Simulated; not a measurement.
**Co(0001) / 6.0 Å vacuum / Co(0001): current against voltage**

Aim: the current through Co(0001) / 6.0 Å vacuum / Co(0001) against voltage, with the density solved under bias.

Calculated with an electronic-structure code; plane-wave DFT, PBE, PAW files, collinear spin; density and current solved under bias between two reservoirs (Landauer), atoms on ideal sites; PAW set soft_1, in the first sound run; inputs show where later runs differ.

## Step 1: Starting point

The cell holds 24 atoms: 24 Co. Its edges and angles: a = 2.505 Å, b = 2.505 Å, c = 64.982 Å, α = 90.0°, β = 90.0°, γ = 120.0°. It derives from Co. Regions: left lead, 12 atoms (12 Co); right lead, 12 atoms (12 Co). Vacuum lies along c.

## Step 2: The bias sweep

The density is solved on a 9×9 mesh with one point along the slab's normal, since vacuum closes the cell; the transmission takes a finer 20×20 mesh, because tunnelling weighs small parts of the zone. The current is taken at 300 K, and the energy step of 0.036 eV resolves that Fermi function; the density is filled with the wider smearing of 0.1 eV, which the coarser mesh needs. The outer part of each lead acts as a reservoir.

input.yaml

```yaml
crystal:
  lattice:
    - [2.5054, 0.0, 0.0]
    - [-1.2527, 2.1697400466, 0.0]
    - [0.0, 0.0, 64.9823]
  atoms:
    - { symbol: Co, position: [0.3333333333, 0.6666666667, 0.1077216411], spin: 2.0 }
    - { symbol: Co, position: [0.6666666667, 0.3333333333, 0.1391863631], spin: 2.0 }
    - { symbol: Co, position: [0.3333333333, 0.6666666667, 0.170651085], spin: 2.0 }
    - { symbol: Co, position: [0.6666666667, 0.3333333333, 0.2021158069], spin: 2.0 }
    - { symbol: Co, position: [0.3333333333, 0.6666666667, 0.2335805289], spin: 2.0 }
    - { symbol: Co, position: [0.6666666667, 0.3333333333, 0.2650452508], spin: 2.0 }
    - { symbol: Co, position: [0.3333333333, 0.6666666667, 0.2965099727], spin: 2.0 }
    - { symbol: Co, position: [0.6666666667, 0.3333333333, 0.3279746946], spin: 2.0 }
    - { symbol: Co, position: [0.3333333333, 0.6666666667, 0.3594394166], spin: 2.0 }
    - { symbol: Co, position: [0.6666666667, 0.3333333333, 0.3909041385], spin: 2.0 }
    - { symbol: Co, position: [0.3333333333, 0.6666666667, 0.4223688604], spin: 2.0 }
    - { symbol: Co, position: [0.6666666667, 0.3333333333, 0.4538335824], spin: 2.0 }
    - { symbol: Co, position: [0.6666666667, 0.3333333333, 0.5461664176], spin: 2.0 }
    - { symbol: Co, position: [0.3333333333, 0.6666666667, 0.5776311396], spin: 2.0 }
    - { symbol: Co, position: [0.6666666667, 0.3333333333, 0.6090958615], spin: 2.0 }
    - { symbol: Co, position: [0.3333333333, 0.6666666667, 0.6405605834], spin: 2.0 }
    - { symbol: Co, position: [0.6666666667, 0.3333333333, 0.6720253054], spin: 2.0 }
    - { symbol: Co, position: [0.3333333333, 0.6666666667, 0.7034900273], spin: 2.0 }
    - { symbol: Co, position: [0.6666666667, 0.3333333333, 0.7349547492], spin: 2.0 }
    - { symbol: Co, position: [0.3333333333, 0.6666666667, 0.7664194711], spin: 2.0 }
    - { symbol: Co, position: [0.6666666667, 0.3333333333, 0.7978841931], spin: 2.0 }
    - { symbol: Co, position: [0.3333333333, 0.6666666667, 0.829348915], spin: 2.0 }
    - { symbol: Co, position: [0.6666666667, 0.3333333333, 0.8608136369], spin: 2.0 }
    - { symbol: Co, position: [0.3333333333, 0.6666666667, 0.8922783589], spin: 2.0 }
magnetization:
  spin_polarized: true
kpoints:
  mp_grid: { grid: [9, 9, 1] }
hamiltonian:
  xc: pbe
  pseudopotentials: { kind: paw, paw: { folder: soft_1 } }
scf:
  occupations: { method: fermi_dirac, width: 0.1 }
  max_iter: 80
output:
  current_voltage:
    leads: [[5, 7], [17, 19]]
    bias: [0.3, 0.6, 1.0, 1.5, 2.0]
    kmesh: [20, 20]
    de: 0.036
    electrode_ends: [11, 12]
  write_potential: true
  write_density: true
  volumetric_format: npy
  elf: true
```

On the command line:

```bash
> dft run input.yaml --threads 4 --pin off --max-ram 15360MiB --backend cpu --events-out ev --progress --plain --runs-dir out
```

Numbers of over 12 decimals in the logs are rounded to 6 here.

Log:

```text
Engine: dft, x86_64-unknown-linux-gnu
Pseudopotentials: kind: paw
Pseudopotential: Co, paw, valence charge 17, recommended cutoff 420 eV (normal), soft_1/Co.paw
Functional definition: PBE
  parameter kappa = 0.804
  parameter beta = 0.066725
  exchange = pbe_x(kappa = kappa, mu = beta*pi^2/3)
  correlation = pbe_c(beta = beta)
Crystal: 24 atoms, lattice volume = 353.248 Å³
Basis set: ecut = 420 eV, 6883 PW (Γ)
Bands: 274, of which v1, the nominal top of the filled ones, is band 204 counted from 1 (203 counted from 0)
Symmetry: 12 space group operations
Space group: P-6m2 (ITA 187), of the structure as read, at distance tolerance 7.1e-5 Å
Magnetic group: BNS 187.209 (UNI 1439), of the structure as read, at distance tolerance 7.1e-5 Å
k-points: 12 of 81 (time reversal used)
Non-local potential: Co, projectors of the file, l = 0: 3, l = 1: 2, l = 2: 3, l = 3: 1
PAW form: soft (Blöchl's): semilocal exchange-correlation on the pseudo side does not see the compensation charge
PAW one-centre angular grid: Co, 590 points (default); XC on 64 Gauss nodes
Initial density: superposition of atomic densities (neutral atoms: chi_scale 0, normalization atom)
Starting moments: Σ|m| = 48 μB on 24 of 24 sites
Initial wavefunctions: pseudopotential atomic-orbital guess
Functional: x = pbe(κ = 0.804, μ = 0.219515), c = pbe(β = 0.066725)
SCF iter   1: F=—  HF=-123016.534364 eV  |F-HF|=—  |Δ(HF+E_count)|=         —  Δρ=5.24e-2 (↑3.07e-2 ↓5.24e-2)  dr2=4.71e1  dr2_m=1.32e0  M=42.846 μB ∫|m|=44.475 μB  β_m=0.30  ethr=3.10e-3  ⟨swp⟩=6.6  Hψ=25612  notcnv=0  defer=454
Mixer restart at iter 1: flushing history
preconditioner: auto → LDOS  [metal: Δε(μ)=0.000 eV  Ē_g=8.255 eV  σ=0.100 eV  W_gap=0.00  n_scr=56 (ndim 8)  ℏωp=29.0 eV  f_vac=0.220  D(μ)=26.24/eV (n_scr^D=356)]
spin=Collinear: LDOS preconditioning applied to the charge; magnetization (m = ρ↑ − ρ↓) channel mixes plain (no charge-response kernel on spin).
SCF iter   2: F=—  HF=-123009.836860 eV  |F-HF|=—  |Δ(HF+E_count)|=    6.70e0  Δρ=2.72e-2 (↑2.72e-2 ↓1.33e-2)  dr2=4.15e0  dr2_m=7.13e-1  M=42.729 μB ∫|m|=44.901 μB  β_m=0.30  ethr=3.10e-3  ⟨swp⟩=2.8  Hψ=10918  notcnv=0  defer=772
SCF iter   3: F=—  HF=-123015.893822 eV  |F-HF|=—  |Δ(HF+E_count)|=    6.06e0  Δρ=1.58e-2 (↑1.58e-2 ↓9.56e-3)  dr2=1.44e0  dr2_m=2.29e-1  M=41.785 μB ∫|m|=44.328 μB  β_m=0.51  ethr=1.02e-3  ⟨swp⟩=2.7  Hψ=9009  notcnv=0  defer=771
SCF iter   4: F=—  HF=-123023.562626 eV  |F-HF|=—  |Δ(HF+E_count)|=    7.67e0  Δρ=1.11e-2 (↑5.15e-3 ↓1.11e-2)  dr2=3.87e-1  dr2_m=1.11e-1  M=39.675 μB ∫|m|=43.233 μB  β_m=0.76  ethr=3.52e-4  ⟨swp⟩=2.8  Hψ=10433  notcnv=0  defer=770
SCF iter   5: F=—  HF=-123025.065678 eV  |F-HF|=—  |Δ(HF+E_count)|=    1.50e0  Δρ=6.85e-3 (↑6.30e-3 ↓6.85e-3)  dr2=7.25e-1  dr2_m=1.70e-2  M=38.653 μB ∫|m|=42.732 μB  β_m=0.73  ethr=9.48e-5  ⟨swp⟩=2.4  Hψ=12865  notcnv=0  defer=778
SCF iter   6: F=—  HF=-123024.751852 eV  |F-HF|=—  |Δ(HF+E_count)|=   3.14e-1  Δρ=9.56e-3 (↑6.24e-3 ↓9.56e-3)  dr2=4.63e-1  dr2_m=2.59e-2  M=38.053 μB ∫|m|=42.521 μB  β_m=0.61  ethr=9.48e-5  ⟨swp⟩=2.7  Hψ=12767  notcnv=0  defer=815
SCF iter   7: F=—  HF=-123025.007057 eV  |F-HF|=—  |Δ(HF+E_count)|=   2.55e-1  Δρ=1.97e-3 (↑1.76e-3 ↓1.97e-3)  dr2=2.88e-2  dr2_m=7.28e-4  M=38.331 μB ∫|m|=42.610 μB  β_m=0.56  ethr=9.48e-5  ⟨swp⟩=2.0  Hψ=10085  notcnv=0  defer=824
SCF iter   8: F=—  HF=-123025.026294 eV  |F-HF|=—  |Δ(HF+E_count)|=   1.92e-2  Δρ=6.16e-4 (↑6.16e-4 ↓2.65e-4)  dr2=1.49e-3  dr2_m=2.22e-4  M=38.430 μB ∫|m|=42.651 μB  β_m=0.60  ethr=7.05e-6  ⟨swp⟩=2.8  Hψ=12280  notcnv=0  defer=823
SCF iter   9: F=—  HF=-123025.026672 eV  |F-HF|=—  |Δ(HF+E_count)|=   3.78e-4  Δρ=2.52e-4 (↑2.52e-4 ↓1.14e-4)  dr2=2.68e-4  dr2_m=5.57e-5  M=38.444 μB ∫|m|=42.655 μB  β_m=0.63  ethr=3.64e-7  ⟨swp⟩=2.2  Hψ=10871  notcnv=0  defer=822
SCF iter  10: F=—  HF=-123025.026635 eV  |F-HF|=—  |Δ(HF+E_count)|=   3.73e-5  Δρ=8.18e-5 (↑7.28e-5 ↓8.18e-5)  dr2=5.04e-5  dr2_m=8.90e-6  M=38.443 μB ∫|m|=42.654 μB  β_m=0.65  ethr=6.57e-8  ⟨swp⟩=2.4  Hψ=10711  notcnv=0  defer=822
SCF iter  11: F=—  HF=-123025.026644 eV  |F-HF|=—  |Δ(HF+E_count)|=   8.73e-6  Δρ=3.18e-5 (↑3.18e-5 ↓3.07e-5)  dr2=1.31e-5  dr2_m=4.20e-7  M=38.440 μB ∫|m|=42.653 μB  β_m=0.58  ethr=1.24e-8  ⟨swp⟩=2.2  Hψ=9703  notcnv=0  defer=822
SCF iter  12: F=—  HF=-123025.026643 eV  |F-HF|=—  |Δ(HF+E_count)|=   6.79e-7  Δρ=1.41e-5 (↑1.40e-5 ↓1.41e-5)  dr2=1.44e-6  dr2_m=2.50e-7  M=38.440 μB ∫|m|=42.653 μB  β_m=0.65  ethr=3.22e-9  ⟨swp⟩=2.2  Hψ=9582  notcnv=0  defer=822
SCF iter  13: F=—  HF=-123025.026644 eV  |F-HF|=—  |Δ(HF+E_count)|=   1.19e-6  Δρ=7.87e-6 (↑7.77e-6 ↓7.87e-6)  dr2=5.63e-7  dr2_m=9.27e-8  M=38.439 μB ∫|m|=42.652 μB  β_m=0.65  ethr=3.54e-10  ⟨swp⟩=2.9  Hψ=12169  notcnv=0  defer=822
SCF iter  14: F=—  HF=-123025.026644 eV  |F-HF|=—  |Δ(HF+E_count)|=   8.43e-8  Δρ=4.60e-6 (↑4.16e-6 ↓4.60e-6)  dr2=2.90e-7  dr2_m=1.24e-8  M=38.439 μB ∫|m|=42.652 μB  β_m=0.58  ethr=1.38e-10  ⟨swp⟩=2.4  Hψ=10795  notcnv=0  defer=822
SCF iter  15: F=—  HF=-123025.026644 eV  |F-HF|=—  |Δ(HF+E_count)|=   1.81e-8  Δρ=2.38e-6 (↑2.38e-6 ↓2.27e-6)  dr2=5.41e-8  dr2_m=5.45e-9  M=38.439 μB ∫|m|=42.652 μB  β_m=0.51  ethr=7.12e-11  ⟨swp⟩=2.3  Hψ=9947  notcnv=0  defer=822
SCF iter  16: F=-123025.026644 eV  HF=-123025.026644 eV  |F-HF|=1.73e-8  |Δ(HF+E_count)|=   1.83e-9  Δρ=2.07e-6 (↑8.21e-7 ↓2.07e-6)  dr2=2.39e-8  dr2_m=3.39e-9  M=38.439 μB ∫|m|=42.652 μB  ethr=1.33e-11  ⟨swp⟩=12.2  Hψ=33962  notcnv=0
SCF 1 converged in 16 iterations: F = -123025.026644 eV  dr2 = 2.39e-8
  greatest PAW one-centre occupation: 1.001 electrons in one spin orbital (limit 2), on the Co atom at site 12 (counted from 0), in its partial waves of l = 1
bias +0 V, iteration  1: dr2 9.03e-2 eV, mean Fermi level 12.5841 eV
bias +0 V, iteration  2: dr2 4.04e-2 eV, mean Fermi level 12.5855 eV
bias +0 V, iteration  3: dr2 6.07e-3 eV, mean Fermi level 12.5823 eV
bias +0 V, iteration  4: dr2 1.51e-3 eV, mean Fermi level 12.5881 eV
bias +0 V, iteration  5: dr2 3.93e-4 eV, mean Fermi level 12.5868 eV
bias +0 V, iteration  6: dr2 6.28e-5 eV, mean Fermi level 12.5846 eV
bias +0 V, iteration  7: dr2 1.90e-5 eV, mean Fermi level 12.5850 eV
bias +0 V, iteration  8: dr2 2.34e-5 eV, mean Fermi level 12.5853 eV
bias +0 V, iteration  9: dr2 3.34e-6 eV, mean Fermi level 12.5856 eV
bias +0 V, iteration 10: dr2 4.07e-7 eV, mean Fermi level 12.5855 eV
bias +0 V, iteration 11: dr2 8.62e-7 eV, mean Fermi level 12.5856 eV
bias +0 V, iteration 12: dr2 6.42e-7 eV, mean Fermi level 12.5856 eV
bias +0 V, iteration 13: dr2 4.37e-7 eV, mean Fermi level 12.5855 eV
bias +0 V, iteration 14: dr2 6.31e-8 eV, mean Fermi level 12.5855 eV
bias +0.3 V, iteration  1: dr2 4.20e2 eV, mean Fermi level 12.5834 eV
bias +0.3 V, iteration  2: dr2 1.62e2 eV, mean Fermi level 12.5884 eV
bias +0.3 V, iteration  3: dr2 4.24e-1 eV, mean Fermi level 12.5833 eV
bias +0.3 V, iteration  4: dr2 3.01e-1 eV, mean Fermi level 12.5840 eV
bias +0.3 V, iteration  5: dr2 4.25e-2 eV, mean Fermi level 12.5903 eV
bias +0.3 V, iteration  6: dr2 4.17e-2 eV, mean Fermi level 12.5855 eV
bias +0.3 V, iteration  7: dr2 6.22e-3 eV, mean Fermi level 12.5869 eV
bias +0.3 V, iteration  8: dr2 7.46e-3 eV, mean Fermi level 12.5833 eV
bias +0.3 V, iteration  9: dr2 5.03e-4 eV, mean Fermi level 12.5860 eV
bias +0.3 V, iteration 10: dr2 1.25e-4 eV, mean Fermi level 12.5849 eV
bias +0.3 V, iteration 11: dr2 9.60e-5 eV, mean Fermi level 12.5850 eV
bias +0.3 V, iteration 12: dr2 5.88e-6 eV, mean Fermi level 12.5850 eV
bias +0.3 V, iteration 13: dr2 4.30e-6 eV, mean Fermi level 12.5851 eV
bias +0.3 V, iteration 14: dr2 2.55e-6 eV, mean Fermi level 12.5851 eV
bias +0.3 V, iteration 15: dr2 2.59e-6 eV, mean Fermi level 12.5851 eV
bias +0.3 V, iteration 16: dr2 1.19e-6 eV, mean Fermi level 12.5851 eV
bias +0.3 V, iteration 17: dr2 1.05e-7 eV, mean Fermi level 12.5850 eV
bias +0.3 V, iteration 18: dr2 4.23e-8 eV, mean Fermi level 12.5851 eV
bias +0.6 V, iteration  1: dr2 1.24e-3 eV, mean Fermi level 12.5845 eV
bias +0.6 V, iteration  2: dr2 4.66e-4 eV, mean Fermi level 12.5845 eV
bias +0.6 V, iteration  3: dr2 5.87e-5 eV, mean Fermi level 12.5844 eV
bias +0.6 V, iteration  4: dr2 3.62e-5 eV, mean Fermi level 12.5844 eV
bias +0.6 V, iteration  5: dr2 1.67e-4 eV, mean Fermi level 12.5844 eV
bias +0.6 V, iteration  6: dr2 2.39e-5 eV, mean Fermi level 12.5844 eV
bias +0.6 V, iteration  7: dr2 2.42e-6 eV, mean Fermi level 12.5844 eV
bias +0.6 V, iteration  8: dr2 1.20e-7 eV, mean Fermi level 12.5844 eV
[...]
bias +2 V, iteration  5: dr2 4.43e-4 eV, mean Fermi level 12.5837 eV
bias +2 V, iteration  6: dr2 1.69e-4 eV, mean Fermi level 12.5838 eV
bias +2 V, iteration  7: dr2 4.97e-5 eV, mean Fermi level 12.5838 eV
bias +2 V, iteration  8: dr2 2.47e-5 eV, mean Fermi level 12.5837 eV
bias +2 V, iteration  9: dr2 1.28e-5 eV, mean Fermi level 12.5837 eV
bias +2 V, iteration 10: dr2 5.80e-6 eV, mean Fermi level 12.5837 eV
bias +2 V, iteration 11: dr2 2.25e-6 eV, mean Fermi level 12.5837 eV
bias +2 V, iteration 12: dr2 5.90e-7 eV, mean Fermi level 12.5837 eV
bias +2 V, iteration 13: dr2 5.40e-7 eV, mean Fermi level 12.5837 eV
bias +2 V, iteration 14: dr2 3.63e-7 eV, mean Fermi level 12.5837 eV
bias +2 V, iteration 15: dr2 1.62e-7 eV, mean Fermi level 12.5837 eV
bias +2 V, iteration 16: dr2 9.06e-8 eV, mean Fermi level 12.5837 eV
transmission: 300 of 2992 steps passed
transmission: 606 of 2992 steps passed
[...]
transmission: 2992 of 2992 steps passed
WARN: The output density's exchange-correlation potential varies sharply where the density is thin. Do not read a vacuum level from v_tot or v_xc, or from such a field of the output density. On a cell that repeats whose density bears no net charge and no dipole along the vacuum's axis use v_es (v_loc + v_h of the components); under efield.dipole_correction with no amplitude use v_es + v_field, which holds any externa [...]
SCF converged after 16 iterations
Magnetization: 38.4390 μB (223.2195 up, 184.7805 down)
Absolute magnetization: 42.6998 μB (∫|ρ↑−ρ↓|, with the PAW one-centre terms)
Spin contamination: 0.7652 ħ² per cell (⟨S²⟩ above its minimum at these occupations)
Per-site moments (μB) at R_I (Å): [(1.770786, 1.033141), (1.688567, 1.033141), (1.650754, 1.033141), (1.656348, 1.033141), (1.656286, 1.033141), (1.653221, 1.033141), (1.653295, 1.033141), (1.656326, 1.033141), (1.656264, 1.033141), (1.650484, 1.033141), (1.688381, 1.033141), (1.770147, 1.033141), (1.770147, 1.033141), (1.688381, 1.033141), (1.650484, 1.033141), (1.656264, 1.033141), (1.656326, 1.033141), (1.653295, 1.033141), (1.653221, 1.033141), (1.656286, 1.033141), (1.656348, 1.033141), (1.650754, 1.033141), (1.688567, 1.033141), (1.770786, 1.033141)]
Free energy (F): -123025.026644 eV
Harris-Foulkes:  -123025.026644 eV  (|F-HF|=1.73e-8)
Internal energy: -123024.213290 eV  (E = F + TS)
E sigma→0 (E₀):  -123024.619967 eV
Entropy (-TS):   -0.813355 eV (-33.890 meV/atom)
Fermi energy:    12.582013 eV
--- Per-component energies (eV) ---
  E_band       = -8333.219159
  E_kinetic    = 6984.913503
  E_local      = -862655.261186  (includes V_loc(G=0)·N_el)
  E_nonlocal   = 10429.221916
  E_hartree    = 426523.780495
  E_xc         = -2202.083563
  E_vxc        = -2833.352414  (∫ρ·V_xc dr)
  E_paw        = -37720.088081  (= ΣΔE_a)
  E_vpaw       = -13306.368902  (= ΣTr[D̂ρ^β])
  E_aug_tail   = -0.000294  (compensation charges beyond the density's cutoff)
  E_ewald      = 335615.303920
  E_smearing   = -0.813355  (= −TS)
  E_closure    = -0.000000  (closes the sum)
  Σ components = -123025.026644   (vs F -123025.026644, Δ=0.00e0)
--- Band table (eV; the first three rows and the last of 24) ---
  k-point 0 ↑: bands = [... 200 lower, 11.0466, 11.0466, 11.0466, 11.0466, 11.1975, 11.1975, 11.1975, 11.1975, ... 66 higher]
  k-point 1 ↑: bands = [... 200 lower, 10.8491, 10.8491, 10.9158, 10.9276, 11.0032, 11.0032, 11.0202, 11.0346, ... 66 higher]
  k-point 2 ↑: bands = [... 200 lower, 10.9507, 10.9507, 10.9904, 10.9904, 11.0641, 11.0641, 11.0940, 11.0989, ... 66 higher]
  k-point 11 ↓: bands = [... 200 lower, 13.4738, 13.4739, 13.5215, 13.5215, 13.5216, 13.5217, 13.5288, 13.5289, ... 66 higher]
--- Current–voltage curve ---
  leads      : [5, 7] from 7.00 to 29.49 and [17, 19] from 35.49 to 57.98 Å, reservoirs outside 21.31 and 43.67
  electrodes : end at 29.49 and 35.49 Å
  density    : 294 bands, filled at a thermal energy of 1.000e-1 eV; current at 300 K
  bias (V)   current (A)   every other point   every other energy   edges, levels   drop (V)   electrons moved   misfit (meV)   iterations
        +0      0.0000e0            0.0000e0             0.0000e0        0.0000e0     +0.000            0.00e0           46.1   14
      +0.3     1.8980e-7           1.2981e-7            1.8905e-7       1.0919e-8     +0.297           2.70e-3           46.8   18
      +0.6     3.2582e-7           2.4661e-7            3.2596e-7       8.5751e-9     +0.595           5.72e-3           46.8   10
        +1     5.4103e-7           5.0075e-7            5.4016e-7       8.4917e-8     +0.993           9.78e-3           46.3   12
      +1.5     7.6210e-7           6.9715e-7            7.5775e-7       3.2240e-8     +1.490           1.50e-2           46.4   14
        +2     1.0715e-6           9.4280e-7            1.0458e-6       2.9794e-7     +1.989           2.00e-2           47.8   16
  At 0 V the conductance is 1.1975e-6 S, 2.2029e13 S/m².
```

It took 24 min on 4 threads of Intel Xeon 6975P-C (Granite Rapids), shared host; peak memory 4.3 GiB; 89 min of CPU time.

This step gave:

- free energy: -123025.0266 eV
- energy at zero smearing: -123024.6200 eV
- Fermi energy: 12.58 eV
- magnetization: 38.44 μB
- absolute magnetization: 42.70 μB
- conductance at 0 V: 2.20e13 S/m²
- conductance at 0 V per cell: 0.01546 G₀
- current at 0.3 V: 1.90e-7 A
- voltage drop at 0.3 V: 0.2973 V
- current at 0.6 V: 3.26e-7 A
- voltage drop at 0.6 V: 0.5955 V
- current at 1 V: 5.41e-7 A
- voltage drop at 1 V: 0.9933 V
- current at 1.5 V: 7.62e-7 A
- voltage drop at 1.5 V: 1.490 V
- current at 2 V: 1.07e-6 A

Cell area 5.436 Å². Current through one cell against bias:

```
bias (V)  I (μA)  current ampere up (μA)  current_ampere down (μA)
   0.000       0                       0                         0
   0.300   0.190                   0.100                    0.0896
   0.600   0.326                   0.154                     0.171
   1.000   0.541                   0.253                     0.288
   1.500   0.762                   0.365                     0.397
   2.000    1.07                   0.523                     0.549
```

Curves for up to five of the biases; the window between the two Fermi levels is ±V/2. Transmission per spin, zone mean, spin up against energy, zero at the mean Fermi level; read off at these points:

| energy (eV) | 0 V | 0.3 V | 0.6 V | 1.5 V | 2 V |
| --- | --- | --- | --- | --- | --- |
| -1.26 | - | - | - | - | 0.00169 |
| -1.15 | - | - | - | - | 0.00177 |
| -1.04 | - | - | - | 0.00349 | 0.00211 |
| -0.97 | - | - | - | 0.00387 | 0.00537 |
| -0.86 | - | - | - | 0.00564 | 0.00419 |
| -0.76 | - | - | - | 0.00744 | 0.00798 |
| -0.65 | - | - | - | 0.00624 | 0.00650 |
| -0.54 | - | - | 0.00346 | 0.00841 | 0.0102 |
| -0.47 | - | - | 0.00381 | 0.00374 | 0.00915 |
| -0.36 | - | 0.00449 | 0.00450 | 0.00376 | 0.00676 |
| -0.25 | 0.00540 | 0.00540 | 0.00552 | 0.00392 | 0.00610 |
| -0.14 | 0.00660 | 0.00665 | 0.00690 | 0.00470 | 0.00494 |
| -0.04 | 0.00823 | 0.00843 | 0.00740 | 0.00569 | 0.00462 |
| 0.00 | 0.00899 | 0.00922 | 0.00521 | 0.00616 | 0.00508 |
| 0.04 | 0.00983 | 0.0101 | 0.00549 | 0.00675 | 0.00426 |
| 0.14 | 0.0135 | 0.00655 | 0.00664 | 0.00512 | 0.00406 |
| 0.25 | 0.0220 | 0.00789 | 0.00808 | 0.00684 | 0.00474 |
| 0.36 | - | 0.00965 | 0.0101 | 0.0133 | 0.00551 |
| 0.47 | - | - | 0.0133 | 0.00592 | 0.00676 |
| 0.54 | - | - | 0.0176 | 0.00666 | 0.00794 |
| 0.65 | - | - | - | 0.00808 | 0.0112 |
| 0.76 | - | - | - | 0.0101 | 0.00580 |
| 0.86 | - | - | - | 0.0134 | 0.00700 |
| 0.97 | - | - | - | 0.00740 | 0.00881 |
| 1.04 | - | - | - | 0.00833 | 0.0106 |
| 1.15 | - | - | - | - | 0.00760 |
| 1.26 | - | - | - | - | 0.00910 |

Curves for up to five of the biases; the window between the two Fermi levels is ±V/2. Table of transmission per spin, zone mean, spin down by energy, zero at the mean Fermi level; read off at these points:

| energy (eV) | 0 V | 0.3 V | 0.6 V | 1.5 V | 2 V |
| --- | --- | --- | --- | --- | --- |
| -1.20 | - | - | - | - | 1.8e-4 |
| -1.10 | - | - | - | - | 4.1e-4 |
| -1.00 | - | - | - | 0.00242 | 0.00118 |
| -0.90 | - | - | - | 0.00870 | 0.00122 |
| -0.80 | - | - | - | 0.00319 | 0.00125 |
| -0.70 | - | - | - | 0.00145 | 0.00189 |
| -0.60 | - | - | - | 0.00342 | 0.00168 |
| -0.54 | - | - | 0.0139 | 0.00409 | 0.00169 |
| -0.50 | - | - | 0.00991 | 0.00466 | 0.00109 |
| -0.40 | - | 0.00688 | 0.00907 | 0.00544 | 0.00231 |
| -0.30 | - | 0.0216 | 0.00544 | 0.00510 | 0.00420 |
| -0.29 | - | 0.0235 | 0.00543 | 0.00543 | 0.00415 |
| -0.22 | 0.0127 | 0.00614 | 0.0200 | 0.00573 | 0.00362 |
| -0.20 | 0.0140 | 0.00677 | 0.0167 | 0.00672 | 0.00421 |
| -0.14 | 0.0202 | 0.00615 | 0.0108 | 0.00607 | 0.00552 |
| -0.10 | 0.0200 | 0.00513 | 0.00529 | 0.00757 | 0.00532 |
| -0.07 | 0.0410 | 0.00739 | 0.00248 | 0.00771 | 0.00548 |
| 0.00 | 0.0140 | 0.0124 | 0.00502 | 0.00471 | 0.0106 |
| 0.07 | 0.0299 | 0.00793 | 0.00583 | 0.00768 | 0.00989 |
| 0.10 | 0.00840 | 0.00845 | 0.00527 | 0.00584 | 0.00892 |
| 0.20 | 0.00613 | 0.00638 | 0.00640 | 0.0153 | 0.0127 |
| 0.22 | 0.00480 | 0.00502 | 0.00732 | 0.0185 | 0.0137 |
| 0.30 | - | 0.00395 | 0.00675 | 0.00682 | 0.0152 |
| 0.40 | - | 0.00430 | 0.00495 | 0.00323 | 0.0103 |
| 0.50 | - | - | 0.00378 | 0.00819 | 0.00756 |
| 0.60 | - | - | - | 0.0109 | 0.00529 |
| 0.70 | - | - | - | 0.0108 | 0.00702 |
| 0.80 | - | - | - | 0.00824 | 0.0105 |
| 0.90 | - | - | - | 0.00734 | 0.0128 |
| 1.00 | - | - | - | 0.00854 | 0.0119 |
| 1.10 | - | - | - | - | 0.00851 |
| 1.20 | - | - | - | - | 0.00819 |

(Continued in part 2 of 2.)

[Logs are printed without paths, hosts, clocks, repeated set-up lines and the standing remarks that a program may print on its own settings, such as how far it seeks lower states.]

[Hosts, paths, dates, database ids (printed as entryN), source tags and the programs' standing remarks are cut or masked in the printed files.]
